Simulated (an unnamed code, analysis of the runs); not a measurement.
# From contact to tunnelling in a linear W chain, part 4 of 4

How fast does the current decay across a gap in a linear W chain?

unnamed code; DFT PBE, plane waves, PAW; relaxation of a chain's period (the session's first sound run).

So far, conductance of the junction (G₀): step 4 (the open system, stretch of the bond -0.2 Å, k-mesh 1×1×5) 5.64; step 8 (stretch of the bond 1.2 Å) 1.54; step 9 (stretch of the bond 1.8 Å) 0.777; step 11 (stretch of the bond 2.5 Å, k-mesh 1×1×4) 0.302; step 12 (stretch of the bond 3.3 Å, k-mesh 1×1×4) 0.0736.

### 13. Transmission between the leads, stretch of the bond 4.2 Å, k-mesh 1×1×4

Level of this step: DFT PBE, plane waves, PAW; transmission of a junction in a chain (unnamed code).

The bond is now opened by 4.2 Å, the other bonds kept.

The cell differs from the one that the last finished run ended in (c 30.817 → 31.717 Å).

Contents of input.yaml:

```yaml
crystal:
  lattice:
    - [7.5, 0.0, 0.0]
    - [0.0, 7.5, 0.0]
    - [0.0, 0.0, 31.7165638429]
  atoms:
    - { symbol: W, position: [0.5, 0.5, 0.0] }
    - { symbol: W, position: [0.5, 0.5, 0.07229809] }
    - { symbol: W, position: [0.5, 0.5, 0.14459618] }
    - { symbol: W, position: [0.5, 0.5, 0.21689427] }
    - { symbol: W, position: [0.5, 0.5, 0.28919236] }
    - { symbol: W, position: [0.5, 0.5, 0.36149045] }
    - { symbol: W, position: [0.5, 0.5, 0.56621146] }
    - { symbol: W, position: [0.5, 0.5, 0.63850955] }
    - { symbol: W, position: [0.5, 0.5, 0.71080764] }
    - { symbol: W, position: [0.5, 0.5, 0.78310573] }
    - { symbol: W, position: [0.5, 0.5, 0.85540382] }
    - { symbol: W, position: [0.5, 0.5, 0.92770191] }
kpoints:
  mp_grid: { grid: [1, 1, 4] }
scf:
  occupations: { method: fermi_dirac, width: 0.05 }
hamiltonian:
  xc: pbe
output:
  transmission:
    e_range: [-2, 2]
    de: 0.035
    kmesh: [1, 1]
    reduced_basis: true
    leads: [[11, 0]]
  dos: { projected: true, e_range: [-4, 3] }
  write_potential: true
  write_density: true
  volumetric_format: npy
```

On the command line:

```sh
> dft run input.yaml --threads 4 --pin off --max-ram 8192MiB --backend cpu --events-out ev --progress --plain --runs-dir out
```

Numbers of over 12 decimals in the logs are rounded to 6 here.

The program printed:

```text
[...]
Crystal: 12 atoms, lattice volume = 1784.057 Å³
Basis set: ecut = 420 eV, 34873 PW (Γ)
Bands: 101, of which v1, the nominal top of the filled ones, is band 84 counted from 1 (83 counted from 0)
Symmetry: 16 space group operations
[...]
k-points: 3 of 4
[...]
points     : 1, standing for a mesh of 1 x 1
[...]
filled         : 71.3 meV under the level at which it is neutral
    channels       : 6.000000e0 a spin
[...]
junction   : crystal 0 to crystal 0, -0.45 to 28.97 Å
    transmission   : 1.276427e-2 a spin
[...]
conductance    : 1.7673e12 S/m² at 300 K (1.7682e12 on every other energy)
[...]
resistance     : 5.6464e-1 Ω µm² beyond half of each lead's own
[key lines of the parts left out:]
SCF converged after 11 iterations
Free energy (F): -124547.317092 eV
Fermi energy:    -1.661154 eV
```

Wall time 62 s (4 threads of Arm Neoverse V1, shared host); peak memory 2.7 GiB.

The conductance is 0.0128 G₀, with 6 channels a spin open in the lead. The conductance is 0.17 times that of the last run that gave one. The lead's Hamiltonian steps by 37.5 meV, which the program calls too much for a lead. The largest term of the program's error estimate is 6 %.

### 14. Comparing the runs

Times are for 4 threads of Arm Neoverse V1, shared host. Results by setting:

```csv
no.,stretch of the bond (Å),conductance at 300 K (G₀),time,memory (GiB)
1,-0.2,5.641,43 s,2.4
2,0.3,5.243,45 s,2.4
3,0.7,3.174,48 s,2.4
4,1.2,1.542,59 s,2.5
5,1.8,0.7768,56 s,2.5
6,2.5,0.3021,61 s,2.6
7,3.3,0.07359,63 s,2.6
8,4.2,0.01283,62 s,2.7
```

The runs together. Table of transmission by energy, zero at the Fermi level:

```csv
energy (eV),-0.2,0.3,1.2,1.8,3.3,4.2
-2.000,3.25,2.55,0.909,0.386,0.0123,0.00132
-1.790,3.51,2.92,0.999,0.493,0.0193,0.00220
-1.615,3.59,3.09,1.06,0.564,0.0262,0.00314
-1.405,3.66,3.23,1.10,0.603,0.0329,0.00416
-1.195,3.69,3.32,1.12,0.594,0.0350,0.00467
-0.985,3.71,3.36,1.13,0.586,0.0359,0.00499
-0.810,3.72,3.39,1.15,0.607,0.0393,0.00565
-0.600,4.95,4.15,1.21,0.656,0.0474,0.00712
-0.390,5.43,4.87,1.32,0.707,0.0573,0.00906
-0.215,5.56,5.09,1.40,0.737,0.0648,0.0107
-0.005,5.64,5.25,1.55,0.777,0.0733,0.0128
0.030,5.64,5.25,1.55,0.781,0.0748,0.0131
0.205,5.59,5.15,1.50,0.790,0.0833,0.0153
0.415,5.50,5.00,1.47,0.817,0.0975,0.0191
0.590,5.44,4.89,1.46,0.846,0.113,0.0232
0.800,5.36,4.76,1.45,0.875,0.133,0.0294
1.010,5.28,4.66,1.44,0.897,0.153,0.0364
1.185,5.22,4.60,1.45,0.911,0.169,0.0428
1.395,5.07,4.46,1.48,0.930,0.190,0.0518
1.605,4.69,4.14,1.51,0.952,0.213,0.0630
1.745,3.70,3.48,1.51,0.959,0.229,0.0713
1.815,3.68,3.44,1.48,0.954,0.235,0.0754
```

### 15. The trend

This step: exponential fit of the tunnelling conductance (analysis of the runs above).

A straight line through the logarithm tests for exponential decay.

Conductance of the junction against stretch of one bond:

```csv
stretch of one bond (Å),conductance of the junction (G₀)
1.800,0.777
2.500,0.302
3.300,0.0736
4.200,0.0128
```

Least-squares line through the logarithm of the conductance of the junction (ln values against stretch of one bond). The fit:

```csv
slope,intercept,r.m.s. residual,points
-1.722,2.978,0.1156,4
```

By hand, from the two widest gaps: β = ln(0.0736 / 0.0128) / 0.9 Å = 1.94 per Å. With G ∝ exp(−2κd), κ = 0.970 Å⁻¹, and a flat barrier of ħ²κ²/2m = 3.81 eV·Å² × κ² = 3.59 eV would give it.

### 16. A repeat with changed settings

This step: DFT LDA, plane waves, PAW; transmission of a junction in a chain; changed: scf.lower_state_search = "standard", hamiltonian.xc = "lda" (unnamed code).

The atoms of the transmission run (1.2 Å) are kept and the input is varied, to see whether the result depends on it.

Contents of input.yaml:

```yaml
crystal:
  lattice:
    - [7.5, 0.0, 0.0]
    - [0.0, 7.5, 0.0]
    - [0.0, 0.0, 28.7165638429]
  atoms:
    - { symbol: W, position: [0.5, 0.5, 0.0] }
    - { symbol: W, position: [0.5, 0.5, 0.079851023] }
    - { symbol: W, position: [0.5, 0.5, 0.159702045] }
    - { symbol: W, position: [0.5, 0.5, 0.239553068] }
    - { symbol: W, position: [0.5, 0.5, 0.31940409] }
    - { symbol: W, position: [0.5, 0.5, 0.399255113] }
    - { symbol: W, position: [0.5, 0.5, 0.520893865] }
    - { symbol: W, position: [0.5, 0.5, 0.600744887] }
    - { symbol: W, position: [0.5, 0.5, 0.68059591] }
    - { symbol: W, position: [0.5, 0.5, 0.760446932] }
    - { symbol: W, position: [0.5, 0.5, 0.840297955] }
    - { symbol: W, position: [0.5, 0.5, 0.920148977] }
kpoints:
  mp_grid: { grid: [1, 1, 5] }
scf:
  occupations: { method: fermi_dirac, width: 0.05 }
  lower_state_search: standard
hamiltonian:
  xc: lda
output:
  transmission:
    e_range: [-2, 2]
    de: 0.035
    kmesh: [1, 1]
    reduced_basis: true
    leads: [[11, 0]]
  dos: { projected: true, e_range: [-4, 3] }
  write_potential: true
  write_density: true
  volumetric_format: npy
```

The program printed:

```text
[...]
Crystal: 12 atoms, lattice volume = 1615.307 Å³
Basis set: ecut = 420 eV, 31575 PW (Γ)
Bands: 101, of which v1, the nominal top of the filled ones, is band 84 counted from 1 (83 counted from 0)
Symmetry: 16 space group operations
[...]
k-points: 3 of 5
[...]
SCF iter   1: F=—  HF=-121481.067986 eV  |F-HF|=—  |Δ(HF+E_count)|=         —  Δρ=7.06e-3  dr2=3.65e0  ethr=1.77e-3  ⟨swp⟩=7.0  Hψ=1156  notcnv=0
[...]
SCF iter  11: F=-121481.289839 eV  HF=-121481.289839 eV  |F-HF|=3.37e-8  |Δ(HF+E_count)|=   1.54e-8  Δρ=8.26e-7  dr2=3.93e-8  ethr=5.95e-11  ⟨swp⟩=2.0  Hψ=463  notcnv=0
SCF 1 converged in 11 iterations: F = -121481.289839 eV  dr2 = 3.93e-8
[...]
transmission: 36 of 216 steps passed
transmission: 72 of 216 steps passed
[...]
transmission: 216 of 216 steps passed
SCF converged after 11 iterations
Free energy (F): -121481.289839 eV
[...]
Internal energy: -121481.000354 eV  (E = F + TS)
E sigma→0 (E₀):  -121481.145096 eV
Entropy (-TS):   -0.289485 eV (-24.124 meV/atom)
Fermi energy:    -1.665588 eV
[...]
--- Band table (eV) ---
  k-point 0: bands = [... 80 lower, -1.8620, -1.8620, -1.7462, -1.7249, -1.5867, -1.4679, -1.4522, -1.3394, ... 13 higher]
  k-point 1: bands = [... 80 lower, -1.8037, -1.8037, -1.7299, -1.7096, -1.6943, -1.5084, -1.4851, -1.4683, ... 13 higher]
  k-point 2: bands = [... 80 lower, -1.9246, -1.7066, -1.7066, -1.7028, -1.6843, -1.6268, -1.5138, -1.4950, ... 13 higher]
--- Transmission ---
  basis      : 497 plane waves across, 36 finite elements along
  points     : 1, standing for a mesh of 1 x 1
[...]
filled         : 49.9 meV under the level at which it is neutral
    channels       : 6.000000e0 a spin
[...]
junction   : crystal 0 to crystal 0, -0.45 to 25.97 Å
    transmission   : 1.548815e0 a spin
[...]
conductance    : 2.1248e14 S/m² at 300 K (2.1243e14 on every other energy)
[...]
resistance     : 3.4963e-3 Ω µm² beyond half of each lead's own
```

Wall time 57 s (4 threads); peak memory 2.4 GiB; 3.5 min of CPU time.

Numbers from this step:

```yaml
energy_at_zero_smearing: -121481.1451 eV
transmission_at_the_energy_nearest_the_fermi_level_one_spin: 1.549
step_of_the_lead_s_hamiltonian: 25.9 meV
conductance_of_the_junction: 1.543 G₀
```

The transmission, one spin by energy, zero at the Fermi level:

```csv
energy (eV),"transmission, one spin"
-2.000,0.896
-1.790,0.987
-1.615,1.04
-1.405,1.09
-1.195,1.11
-0.985,1.13
-0.810,1.15
-0.600,1.21
-0.390,1.31
-0.215,1.40
-0.005,1.55
0.030,1.55
0.205,1.51
0.415,1.47
0.590,1.46
0.800,1.45
1.010,1.44
1.185,1.45
1.395,1.46
1.605,1.49
1.745,1.50
1.815,1.49
```

It took 57 s against 59 s for the run it varies, and the conductance is 1.54 G₀ against 1.54 G₀.

Side by side:

```csv
quantity,this run,the run it varies,difference
"transmission at the energy nearest the Fermi level, one spin",1.5488,1.5481,6.7e-4
conductance of the junction (G₀),1.5426,1.5416,9.4e-4
```

### 17. A repeat with changed settings

This step: DFT PBE, plane waves, PAW; transmission of a junction in a chain; changed: scf.occupations.method = "gaussian", scf.occupations.width = 0.3 (unnamed code).

The atoms of the transmission run (1.2 Å) are kept and the input is varied, to see whether the result depends on it.

input.yaml, as its differences from that of step 16:

```diff
@@ -21,6 +21,5 @@
 scf:
-  occupations: { method: fermi_dirac, width: 0.05 }
-  lower_state_search: standard
+  occupations: { method: gaussian, width: 0.3 }
 hamiltonian:
-  xc: lda
+  xc: pbe
 output:
```

The program printed:

```text
[...]
Crystal: 12 atoms, lattice volume = 1615.307 Å³
Basis set: ecut = 420 eV, 31575 PW (Γ)
Bands: 101, of which v1, the nominal top of the filled ones, is band 84 counted from 1 (83 counted from 0)
Symmetry: 16 space group operations
[...]
k-points: 3 of 5
[...]
SCF iter   1: F=—  HF=-124548.383152 eV  |F-HF|=—  |Δ(HF+E_count)|=         —  Δρ=6.69e-3  dr2=3.58e0  ethr=1.77e-3  ⟨swp⟩=6.3  Hψ=1126  notcnv=0
[...]
SCF iter  10: F=-124548.645135 eV  HF=-124548.645135 eV  |F-HF|=1.86e-9  |Δ(HF+E_count)|=   1.83e-8  Δρ=6.60e-7  dr2=1.46e-8  ethr=5.95e-11  ⟨swp⟩=6.3  Hψ=731  notcnv=0
SCF 1 converged in 10 iterations: F = -124548.645135 eV  dr2 = 1.46e-8
[...]
transmission: 36 of 216 steps passed
transmission: 72 of 216 steps passed
[...]
transmission: 216 of 216 steps passed
[...]
SCF converged after 10 iterations
Free energy (F): -124548.645135 eV
[...]
Internal energy: -124547.342525 eV  (E = F + TS)
E sigma→0 (E₀):  -124547.993830 eV
Entropy (-TS):   -1.302610 eV (-108.551 meV/atom)
Fermi energy:    -1.367789 eV
[...]
--- Band table (eV) ---
  k-point 0: bands = [... 80 lower, -1.6232, -1.6204, -1.4697, -1.4459, -1.2972, -1.1775, -1.1595, -1.0520, ... 13 higher]
  k-point 1: bands = [... 80 lower, -1.5655, -1.5655, -1.4540, -1.4312, -1.4108, -1.2101, -1.1947, -1.1756, ... 13 higher]
  k-point 2: bands = [... 80 lower, -1.6490, -1.4699, -1.4699, -1.4282, -1.4073, -1.3283, -1.2226, -1.2016, ... 13 higher]
--- Transmission ---
  basis      : 497 plane waves across, 36 finite elements along
  points     : 1, standing for a mesh of 1 x 1
[...]
filled         : 13.1 meV under the level at which it is neutral
    channels       : 6.000000e0 a spin
[...]
junction   : crystal 0 to crystal 0, -0.45 to 25.97 Å
    transmission   : 1.492768e0 a spin
[...]
conductance    : 2.0531e14 S/m² at 300 K (2.0529e14 on every other energy)
[...]
resistance     : 3.6608e-3 Ω µm² beyond half of each lead's own
```

Wall time 49 s (4 threads); peak memory 2.5 GiB; 3 min of CPU time.

Residual by cycle:

cycle, log10 residual and a bar from the least value:
```
        1        0.6 ##############################
        2       -0.2 ###########################
        3       -1.0 #########################
        4       -2.5 ###################
        5       -3.4 ################
        6       -4.3 #############
        7       -5.3 #########
        8       -6.0 #######
        9       -7.0 ###
       10       -7.8
```

The run finished with changed settings (scf.occupations.method = "gaussian" and scf.occupations.width = 0.3); it serves as a test.

### 18. Summary of results

| Property | Result |
| --- | --- |
| conductance, bond stretched by -0.2 Å | 5.64 G₀ |
| conductance, bond stretched by 0.3 Å | 5.24 G₀ |
| conductance, bond stretched by 0.7 Å | 3.17 G₀ |
| conductance, bond stretched by 1.2 Å | 1.54 G₀ |
| conductance, bond stretched by 1.8 Å | 0.777 G₀ |
| conductance, bond stretched by 2.5 Å | 0.302 G₀ |
| conductance, bond stretched by 3.3 Å | 0.0736 G₀ |
| conductance, bond stretched by 4.2 Å | 0.0128 G₀ |
| mean slope of −ln G over the 4 widest gaps | 1.72 per Å, one decade in 1.34 Å |

In words: The conductance falls from 5.64 G₀ to 0.0128 G₀ as the bond goes from -0.2 to 4.2 Å of stretch. The fit over the 4 widest gaps begins near contact or bends, so its slope of 1.72 per Å is a mean and no vacuum decay constant. The other bonds were kept at the relaxed length, so the jump to contact of a real chain is absent. Transport is coherent and elastic here: the atoms are frozen, so scattering by vibrations plays no part. Spin-orbit coupling is left out, which matters for the bands of heavy atoms. In 6 runs the program finds the step of the lead's Hamiltonian too large, so longer leads may change the transmission. A junction with open d shells ran without spin, and none was tried there; atoms at the junction may want a moment. The lead's cell of one atom keeps the chain straight and evenly spaced; a zigzag or dimerised form may lie lower.

[Logs are printed without paths, hosts, clocks, repeated set-up lines and the standing remarks that a program may print on its own settings, such as how far it seeks lower states.]

[Hosts, paths, dates, database ids (printed as entryN), source tags and the programs' standing remarks are cut or masked in the printed files.]
